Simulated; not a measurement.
# B on Au(111): change of the work function

Aim: the work function of Au(111) at several coverages of B (fcc site), and the dipole that each adsorbate carries.

Program: an electronic-structure code. Level of theory: plane-wave DFT, PBE, built-in PAW, in the first sound run; inputs show where later runs differ. Results are calculated unless marked as measured.

Most raw output is cut from this account.

## 1. Starting point

The cell holds 4 atoms: 4 Au. Its edges and angles: a = 2.885 Å, b = 2.885 Å, c = 25.067 Å, α = 90.0°, β = 90.0°, γ = 60.0°. Vacuum lies along c.

## 2. The clean slab

The bare slab comes first, as the zero from which every change is counted. The two lowest layers are held at bulk places and the upper ones relax. The dipole correction removes the false field that a one-sided slab makes across the periodic vacuum, so each face gets a flat vacuum level of its own.

The input, input.yaml:

```yaml
crystal:
  lattice:
    - [2.8849956672, 0.0, 0.0]
    - [1.4424978336, 2.4984795376, 0.0]
    - [0.0, 0.0, 25.0667672949]
  atoms:
    - { symbol: Au, position: [0.0, 0.0, 0.3590411118] }
    - { symbol: Au, position: [0.3333333333, 0.3333333333, 0.4530137039] }
    - { symbol: Au, position: [0.6666666667, 0.6666666667, 0.5469862961] }
    - { symbol: Au, position: [0.0, 0.0, 0.6409588882] }
kpoints:
  mp_grid: { grid: [12, 12, 1] }
hamiltonian:
  xc: pbe
scf:
  occupations: { method: fermi_dirac, width: 0.1 }
  convergence: { dr2_threshold: 1.0e-08 }
efield:
  axis: 3
  dipole_correction: true
  ramp_position: 0.97
  ramp_width: 0.06
relax:
  f_tol: 0.02
  max_steps: 60
  constraints: [{ sites: [0, 1] }]
output:
  write_potential: true
  write_density: true
  volumetric_format: npy
```

Launch:

```sh
dft run input.yaml --threads 4 --pin off --max-ram 12288MiB --backend cpu --events-out ev --progress --plain --runs-dir out
```

Run time: 14 s. Hardware: 4 threads of Arm Neoverse V1, shared host; peak memory 0.56 GiB; 55 s of CPU time.

Relaxation path:

| step | energy less that of the first step (eV) | largest force component (eV/Å) |
| --- | --- | --- |
| 1 | 0.0000 | 0.4529 |
| 2 | -0.0379 | 0.1601 |
| 3 | -0.0404 | 0.0334 |
| 4 | -0.0405 | 0.0003 |

Forces are held to the 6 operations that the run works with; a distortion that breaks them can't arise in this run.

The atoms that moved most (Å):

| atom | dx | dy | dz | length |
| --- | --- | --- | --- | --- |
| Au4 | 0.000 | 0.000 | 0.225 | 0.225 |
| Au3 | 0.000 | 0.000 | 0.081 | 0.081 |

The relaxed structure:

```xyz
4
Lattice="2.8850 0.0000 0.0000 1.4425 2.4985 0.0000 0.0000 0.0000 25.0668" Properties=species:S:1:pos:R:3
Au    0.0000    0.0000    9.0000
Au    1.4425    0.8328   11.3556
Au    2.8850    1.6657   13.7926
Au    0.0000    0.0000   16.2921
```

This step gave:

- energy at zero smearing: -52596.6482 eV
- work function, upper face: 5.161 eV
- work function, lower face: 5.089 eV
- dipole along the normal: -0.002856 e·Å
- step between the vacuum levels: 0.07171 eV

Running mean over 2.356 Å of the planar mean; the ramp of the sawtooth is left out. The electron's electrostatic potential energy less the Fermi level by z:

| z (Å) | electron's electrostatic potential energy less the Fermi level (eV) |
| --- | --- |
| 3.5 | 5.09 |
| 4.0 | 5.09 |
| 4.5 | 5.09 |
| 5.0 | 5.09 |
| 5.5 | 5.07 |
| 6.0 | 5.03 |
| 6.5 | 4.84 |
| 7.0 | 4.02 |
| 7.5 | 1.06 |
| 8.0 | -3.47 |
| 8.5 | -7.10 |
| 9.0 | -8.30 |
| 9.5 | -8.57 |
| 10.0 | -8.66 |
| 10.5 | -8.70 |
| 11.0 | -8.73 |
| 11.5 | -8.66 |
| 12.0 | -8.28 |
| 12.5 | -8.00 |
| 13.0 | -8.13 |
| 13.5 | -8.52 |
| 14.0 | -8.47 |
| 14.5 | -7.78 |
| 15.0 | -7.31 |
| 15.5 | -7.54 |
| 16.0 | -8.13 |
| 16.5 | -7.87 |
| 17.0 | -5.77 |
| 17.5 | -1.46 |
| 18.0 | 2.69 |
| 18.5 | 4.60 |
| 19.0 | 5.02 |
| 19.5 | 5.13 |
| 20.0 | 5.15 |
| 20.5 | 5.16 |
| 21.0 | 5.16 |
| 21.5 | 5.16 |
| 22.0 | 5.16 |

The relaxation took 4 steps and lowered the energy by 0.040 eV; the largest force on the free atoms ends at 3.3e-4 eV/Å.

The work function of the upper face is 5.16 eV.

## 3. The covered slab, k-mesh 4×4×1, coverage 0.111 ML

System of this step: BAu36 (B/Au(111)). The cell holds 37 atoms: 36 Au and 1 B. Its edges and angles: a = 8.655 Å, b = 8.655 Å, c = 26.729 Å, α = 90.0°, β = 90.0°, γ = 60.0°. Vacuum lies along c.

The clean slab as it ended is repeated in the plane and the adsorbate is set on one face; the cell's size fixes the coverage, and the k-mesh shrinks with it to keep the sampling density about even. Adsorbate and upper layers relax, since the dipole depends on the height.

The input, input.yaml:

```yaml
crystal:
  lattice:
    - [8.6549870016, 0.0, 0.0]
    - [4.3274935008, 7.4954386128, 0.0]
    - [0.0, 0.0, 26.7293090083]
  atoms:
    - { symbol: Au, position: [0.0, 0.0, 0.3367090409] }
    - { symbol: Au, position: [0.1111111111, 0.1111111111, 0.4248366127] }
    - { symbol: Au, position: [0.2222222222, 0.2222222222, 0.5160101482] }
    - { symbol: Au, position: [0.0, 0.0, 0.6095215355] }
    - { symbol: Au, position: [0.0, 0.3333333333, 0.3367090409] }
    - { symbol: Au, position: [0.1111111111, 0.4444444444, 0.4248366127] }
    - { symbol: Au, position: [0.2222222222, 0.5555555556, 0.5160101482] }
    - { symbol: Au, position: [0.0, 0.3333333333, 0.6095215355] }
[... 25 atom lines left out ...]
    - { symbol: Au, position: [0.7777777778, 0.7777777778, 0.4248366127] }
    - { symbol: Au, position: [0.8888888889, 0.8888888889, 0.5160101482] }
    - { symbol: Au, position: [0.6666666667, 0.6666666667, 0.6095215355] }
    - { symbol: B, position: [0.1111111111, 0.1111111111, 0.6632909591] }
kpoints:
  mp_grid: { grid: [4, 4, 1] }
hamiltonian:
  xc: pbe
scf:
  occupations: { method: fermi_dirac, width: 0.1 }
  convergence: { dr2_threshold: 1.0e-08 }
efield:
  axis: 3
  dipole_correction: true
  ramp_position: 0.97
  ramp_width: 0.06
relax:
  f_tol: 0.02
  max_steps: 60
  constraints:
    - { sites: [0, 1, 4, 5, 8, 9, 12, 13, 16, 17, 20, 21, 24, 25, 28, 29, 32, 33] }
output:
  bader: true
  write_potential: true
  write_density: true
  volumetric_format: npy
```

Wall time 14 min (4 threads); peak memory 9.5 GiB; 56 min of CPU time.

The steps of the relaxation:

| step | energy less that of the first step (eV) | largest force component (eV/Å) |
| --- | --- | --- |
| 1 | 0.0000 | 1.7677 |
| 2 | -0.2963 | 1.4200 |
| 3 | -0.4004 | 0.9425 |
| 4 | -0.4793 | 0.0499 |
| 5 | -0.4833 | 0.0427 |
| 6 | -0.4844 | 0.0034 |

The run keeps the 6 symmetry operations that it works with, so distortions that break them were not tested.

The atoms that moved most (Å):

| atom | dx | dy | dz | length |
| --- | --- | --- | --- | --- |
| B37 | 0.000 | 0.000 | -0.366 | 0.366 |
| Au8 | 0.000 | 0.147 | 0.180 | 0.232 |
| Au4 | -0.127 | -0.073 | 0.180 | 0.232 |
| Au16 | 0.127 | -0.073 | 0.180 | 0.232 |
| Au11 | 0.000 | 0.017 | 0.026 | 0.031 |
| Au27 | 0.015 | -0.008 | 0.026 | 0.031 |
| Au3 | -0.015 | -0.008 | 0.026 | 0.031 |
| Au20 | 0.012 | 0.007 | -0.023 | 0.027 |

The relaxed structure:

```
Au B
1.0
     8.65499    0.00000    0.00000
     4.32749    7.49544    0.00000
     0.00000    0.00000   26.72931
Au B
36 1
Direct
  0.00000 0.00000 0.33671
  0.11111 0.11111 0.42484
  0.22110 0.22110 0.51700
  0.99020 0.99020 0.61625
  0.00000 0.33333 0.33671
  0.11111 0.44444 0.42484
  0.22142 0.55596 0.51572
  0.99020 0.35293 0.61625
  0.00000 0.66667 0.33671
  0.11111 0.77778 0.42484
  0.22110 0.89114 0.51700
  0.99926 0.66703 0.60930
  0.33333 0.00000 0.33671
  0.44444 0.11111 0.42484
  0.55596 0.22142 0.51572
  0.35293 0.99020 0.61625
  0.33333 0.33333 0.33671
  0.44444 0.44444 0.42484
  0.55596 0.55596 0.51572
  0.33427 0.33427 0.60866
  0.33333 0.66667 0.33671
  0.44444 0.77778 0.42484
  0.55354 0.88990 0.51649
  0.33427 0.66478 0.60866
  0.66667 0.00000 0.33671
  0.77778 0.11111 0.42484
  0.89114 0.22110 0.51700
  0.66703 0.99926 0.60930
  0.66667 0.33333 0.33671
  0.77778 0.44444 0.42484
  0.88990 0.55354 0.51649
  0.66478 0.33427 0.60866
  0.66667 0.66667 0.33671
  0.77778 0.77778 0.42484
  0.88990 0.88990 0.51649
  0.66703 0.66703 0.60930
  0.11111 0.11111 0.64958
```

This step gave:

- energy at zero smearing: -473523.9036 eV
- work function, upper face: 5.186 eV
- work function, lower face: 5.165 eV
- dipole along the normal: -0.007281 e·Å
- step between the vacuum levels: 0.02030 eV

Running mean over 2.356 Å of the planar mean; the ramp of the sawtooth is left out. Table of electron's electrostatic potential energy less the Fermi level by z:

z (Å), electron's electrostatic potential energy less the Fermi level (eV) and a bar from the least value:
```
      3.5       5.17 ##############################
      4.0       5.17 ##############################
      4.5       5.16 ##############################
      5.0       5.16 ##############################
      5.5       5.15 ##############################
      6.0       5.10 ##############################
      6.5       4.91 #############################
      7.0       4.10 ############################
      7.5       1.12 #####################
      8.0      -3.40 ###########
      8.5      -7.02 ####
      9.0      -8.24 #
      9.5      -8.51 
     10.0      -8.61 
     10.5      -8.67 
     11.0      -8.70 
     11.5      -8.62 
     12.0      -8.19 #
     12.5      -7.85 ##
     13.0      -7.98 ##
     13.5      -8.41 #
     14.0      -8.38 #
     14.5      -7.60 ##
     15.0      -6.98 ####
     15.5      -7.30 ###
     16.0      -8.27 #
     16.5      -8.47 
     17.0      -6.69 ####
     17.5      -2.56 #############
     18.0       1.76 #######################
     18.5       4.14 ############################
     19.0       4.91 #############################
     19.5       5.12 ##############################
     20.0       5.17 ##############################
     20.5       5.18 ##############################
     21.0       5.18 ##############################
     21.5       5.19 ##############################
     22.0       5.19 ##############################
     22.5       5.19 ##############################
     23.0       5.19 ##############################
     23.5       5.19 ##############################
```

The relaxation took 6 steps and lowered the energy by 0.48 eV; the largest force on the free atoms ends at 0.0034 eV/Å.

The covered face has 5.19 eV, +0.02 eV against the clean one; the bare back face has moved by +0.08 eV, a measure of how thin the slab is.

## 4. Adsorbate added, k-mesh 6×6×1, coverage 0.25 ML

System of this step: BAu16 (B/Au(111)). The cell holds 17 atoms: 16 Au and 1 B. Cell: a = 5.770 Å, b = 5.770 Å, c = 26.729 Å, α = 90.0°, β = 90.0°, γ = 60.0°. Vacuum lies along c.

Another coverage, to see how the dipoles act on each other as their distance changes.

The input, input.yaml:

```yaml
crystal:
  lattice:
    - [5.7699913344, 0.0, 0.0]
    - [2.8849956672, 4.9969590752, 0.0]
    - [0.0, 0.0, 26.7293090083]
  atoms:
    - { symbol: Au, position: [0.0, 0.0, 0.3367090409] }
    - { symbol: Au, position: [0.1666666667, 0.1666666667, 0.4248366127] }
    - { symbol: Au, position: [0.3333333333, 0.3333333333, 0.5160101482] }
    - { symbol: Au, position: [0.0, 0.0, 0.6095215355] }
    - { symbol: Au, position: [0.0, 0.5, 0.3367090409] }
    - { symbol: Au, position: [0.1666666667, 0.6666666667, 0.4248366127] }
    - { symbol: Au, position: [0.3333333333, 0.8333333333, 0.5160101482] }
    - { symbol: Au, position: [0.0, 0.5, 0.6095215355] }
    - { symbol: Au, position: [0.5, 0.0, 0.3367090409] }
    - { symbol: Au, position: [0.6666666667, 0.1666666667, 0.4248366127] }
    - { symbol: Au, position: [0.8333333333, 0.3333333333, 0.5160101482] }
    - { symbol: Au, position: [0.5, 0.0, 0.6095215355] }
    - { symbol: Au, position: [0.5, 0.5, 0.3367090409] }
    - { symbol: Au, position: [0.6666666667, 0.6666666667, 0.4248366127] }
    - { symbol: Au, position: [0.8333333333, 0.8333333333, 0.5160101482] }
    - { symbol: Au, position: [0.5, 0.5, 0.6095215355] }
    - { symbol: B, position: [0.1666666667, 0.1666666667, 0.6632909591] }
kpoints:
  mp_grid: { grid: [6, 6, 1] }
hamiltonian:
  xc: pbe
scf:
  occupations: { method: fermi_dirac, width: 0.1 }
  convergence: { dr2_threshold: 1.0e-08 }
efield:
  axis: 3
  dipole_correction: true
  ramp_position: 0.97
  ramp_width: 0.06
relax:
  f_tol: 0.02
  max_steps: 60
  constraints: [{ sites: [0, 1, 4, 5, 8, 9, 12, 13] }]
output:
  bader: true
  dos: { projected: true, e_range: [-8, 4] }
  write_potential: true
  write_density: true
  volumetric_format: npy
  elf: true
```

Run time: 3.8 min. Hardware: 4 threads; peak memory 3.4 GiB; 15 min of CPU time.

Relaxation path:

| step | energy less that of the first step (eV) | largest force component (eV/Å) |
| --- | --- | --- |
| 1 | 0.0000 | 1.9250 |
| 2 | -0.2586 | 1.3582 |
| 3 | -0.2591 | 1.5546 |
| 4 | -0.4085 | 0.0627 |
| 5 | -0.4089 | 0.0260 |
| 6 | -0.4091 | 0.0023 |

Forces are held to the 6 operations that the run works with; a distortion that breaks them can't arise in this run.

The atoms that moved most (Å):

| atom | dx | dy | dz | length |
| --- | --- | --- | --- | --- |
| B17 | 0.000 | 0.000 | -0.295 | 0.295 |
| Au4 | -0.058 | -0.034 | 0.098 | 0.119 |
| Au12 | 0.058 | -0.034 | 0.098 | 0.119 |
| Au8 | 0.000 | 0.067 | 0.098 | 0.119 |
| Au15 | 0.000 | 0.000 | 0.085 | 0.085 |
| Au16 | 0.000 | 0.000 | -0.052 | 0.052 |
| Au3 | -0.005 | -0.003 | -0.005 | 0.008 |
| Au11 | 0.005 | -0.003 | -0.005 | 0.008 |

The relaxed structure:

```xyz
17
Lattice="5.7700 0.0000 0.0000 2.8850 4.9970 0.0000 0.0000 0.0000 26.7293" Properties=species:S:1:pos:R:3
Au    0.0000    0.0000    9.0000
Au    1.4425    0.8328   11.3556
Au    2.8801    1.6628   13.7872
Au   -0.0584   -0.0337   16.3902
Au    1.4425    2.4985    9.0000
Au    2.8850    3.3313   11.3556
Au    4.3275    4.1698   13.7872
Au    1.4425    2.5659   16.3902
Au    2.8850    0.0000    9.0000
Au    4.3275    0.8328   11.3556
Au    5.7749    1.6628   13.7872
Au    2.9434   -0.0337   16.3902
Au    4.3275    2.4985    9.0000
Au    5.7700    3.3313   11.3556
Au    7.2125    4.1641   13.8778
Au    4.3275    2.4985   16.2402
B     1.4425    0.8328   17.4347
```

This step gave:

* energy at zero smearing: -210540.6296 eV
* work function, upper face: 5.139 eV
* work function, lower face: 5.176 eV
* dipole along the normal: 0.005803 e·Å
* step between the vacuum levels: -0.03642 eV

The density of states has structure finer than the step of the table below, so its rows give means over 0.25 eV, whole bins alone (the curve runs from -8 to 1.98 eV). Peaks (eV: height): -5.170: 104, -4.690: 60.9, -4.300: 60.8, -4.150: 64.7, -3.430: 52.2, -2.950: 54.6, -2.230: 74.3.

The density of states by energy, zero at the Fermi level; means over each step:

| energy (eV) | density of states (states/eV a cell) |
| --- | --- |
| -7.75 | 3.01 |
| -7.50 | 2.17 |
| -7.25 | 4.78 |
| -7.00 | 8.29 |
| -6.75 | 12.2 |
| -6.50 | 16.9 |
| -6.25 | 22.6 |
| -6.00 | 32.0 |
| -5.75 | 28.5 |
| -5.50 | 21.8 |
| -5.25 | 33.6 |
| -5.00 | 26.7 |
| -4.75 | 41.0 |
| -4.50 | 38.4 |
| -4.25 | 42.2 |
| -4.00 | 38.9 |
| -3.75 | 30.4 |
| -3.50 | 35.1 |
| -3.25 | 27.8 |
| -3.00 | 39.2 |
| -2.75 | 36.7 |
| -2.50 | 31.5 |
| -2.25 | 43.3 |
| -2.00 | 34.8 |
| -1.75 | 17.1 |
| -1.50 | 6.76 |
| -1.25 | 8.10 |
| -1.00 | 4.70 |
| -0.75 | 3.72 |
| -0.50 | 4.87 |
| -0.25 | 8.35 |
| 0.00 | 5.42 |
| 0.25 | 7.58 |
| 0.50 | 3.00 |
| 0.75 | 3.25 |
| 1.00 | 7.41 |
| 1.25 | 6.94 |
| 1.50 | 5.18 |
| 1.75 | 5.69 |

Projected DOS per atom over height of the atomic layer and energy from the Fermi level. Layers: Au4 Au4 Au4 Au4 B from below.

Values in states/eV, 22 rows by 5 columns, each cell a mean:
```
0.21 0.22 0.21 0.22 0.64
0.25 0.19 0.24 0.25 0.79
0.16 0.19 0.17 0.20 1.13
0.26 0.32 0.19 0.18 0.88
0.34 0.27 0.31 0.21 0.67
0.21 0.15 0.23 0.28 0.69
0.31 0.27 0.22 0.24 0.45
0.50 0.34 0.49 0.40 0.40
1.90 1.97 1.66 0.67 0.28
2.79 2.42 2.31 1.54 0.27
2.70 1.79 2.32 2.31 0.36
2.21 1.35 2.38 2.07 0.24
2.51 1.55 1.64 2.32 0.24
3.01 2.45 2.44 2.33 0.24
2.03 2.54 2.27 2.56 0.34
1.40 1.66 2.29 2.28 0.47
1.07 1.50 1.29 1.82 0.37
1.60 2.50 1.77 1.70 0.48
0.76 1.62 1.20 1.04 0.29
0.38 0.81 0.49 0.81 0.37
0.14 0.18 0.29 0.26 0.17
0.10 0.21 0.20 0.07 0.04
```
Columns: height of the atomic layer (Å) from 9 to 17.4 (not evenly spaced); rows upwards: energy from the Fermi level (eV) from -7.96 to 1.95.

Electrostatic potential energy in the ca plane at fractional y = 0.167, with atoms of Au and B within 0.2 Å of it. With pseudopotentials it is smooth inside the atoms' cores, unlike the true potential.

Ten even steps from '0' (-43 eV) to '9' (9 eV), each cell a mean:
```
44789988899874468997556899999999999999999999
45789988899874468987546899999999999999999999
77898754589987789998778999999999999999999999
88998300148998899999889999999999999999999999
99997100027999999999999999999999999999999999
99997200038999999999999999999999999999999999
88898521368988889998878999999999999999999999
56789877789875578998657899999999999999999999
44789988899864468987546899999999999999999999
56789877789875578998767889999999999999999999
88898521368988889999887657999999999999999999
99997200038999999999985003899999999999999999
99997100027999999999984002799999999999999999
88998300058998899999886325899999999999999999
77898754589987789998777788999999999999999999
```
Columns run along c (16.0 Å, from fractional 0.33 to 0.93 of the cell; values clipped at the 3rd and 97th percentile), rows up along a (5.8 Å). Atoms in or near the plane, at fractional coordinates: Au at (0.42, 0.17), Au at (0.42, 0.67), B at (0.65, 0.17).

ELF in the ca plane at fractional y = 0.167, with atoms of Au and B within 0.2 Å of it. It is the smooth field of the valence electrons, not physical close to the nuclei.

Ten even steps from '0' (0.00) to '9' (0.75), each cell a mean:
```
55432223222345543223454456542100000000000000
55432223222345543224454333210000000000000000
44322355432234432223443332100000000000000000
32223577753222322122333221000000000000000000
22223689863222221112233211000000000000000000
22223688753222221112333211000000000000000000
33322466642233332123333321100000000000000000
44322334322234442223444332210000000000000000
55432222222345543224554444421000000000000000
44322334322244543223444678753100000000000000
33222466642233332112346899985210000000000000
22223688753222221111256336996310000000000000
22223689863222221111255105997410000000000000
32223577753222322112347768986310000000000000
44322355432234432123345799874200000000000000
```
Columns run along c (16.0 Å, from fractional 0.33 to 0.93 of the cell), rows up along a (5.8 Å). Atoms in or near the plane, at fractional coordinates: Au at (0.42, 0.17), Au at (0.42, 0.67), B at (0.65, 0.17).

Valence density in the ca plane at fractional y = 0.167, with atoms of Au and B within 0.2 Å of it. It is the smooth field of the valence electrons, not physical close to the nuclei.

Ten steps, logarithmic in the rise over the least value, from '0' (0 e/Å³) to '9' (13 e/Å³), each cell a mean:
```
55421222221245542123454321000000000000000000
55421222221245542123454210000000000000000000
43322355532234432122343210000000000000000000
22223688752222221112222100000000000000000000
22123799963112211111221100000000000000000000
22223699863112211111222100000000000000000000
33222477642223321112332110000000000000000000
54322234322234432123444210000000000000000000
55421222211245542223554311000000000000000000
44322234322234532123444321100000000000000000
33222477642223321112233332100000000000000000
22223699863222211111223333210000000000000000
22124799963212211111223333210000000000000000
22223688752222221111233333100000000000000000
44322355432234432112343332100000000000000000
```
Columns run along c (16.0 Å, from fractional 0.33 to 0.93 of the cell), rows up along a (5.8 Å). Atoms in or near the plane, at fractional coordinates: Au at (0.42, 0.17), Au at (0.42, 0.67), B at (0.65, 0.17).

The relaxation took 6 steps and lowered the energy by 0.41 eV; the largest force on the free atoms ends at 0.0023 eV/Å.

By hand: a sheet of dipoles makes a step −p/(ε₀A) in the electron's potential. With e/ε₀ = 180.95 V·Å, p = 0.005803 e·Å and A = 28.83 Å², that is −180.95 × (0.005803) / 28.83 = -0.036 eV, and the two vacuum levels of the run differ by -0.036 eV.

The covered face has 5.14 eV, -0.02 eV against the clean one; the bare back face has moved by +0.09 eV, a measure of how thin the slab is.

[end of part 1 of 2]

[Logs are printed without paths, hosts, clocks, repeated set-up lines and the standing remarks that a program may print on its own settings, such as how far it seeks lower states.]

[Hosts, paths, dates, database ids (printed as entryN), source tags and the programs' standing remarks are cut or masked in the printed files.]

[Maps of the electrostatic potential energy from the program leave out the sawtooth potential of an applied field or a dipole correction, so their vacuum need not be flat; planar profiles and work functions include it.]
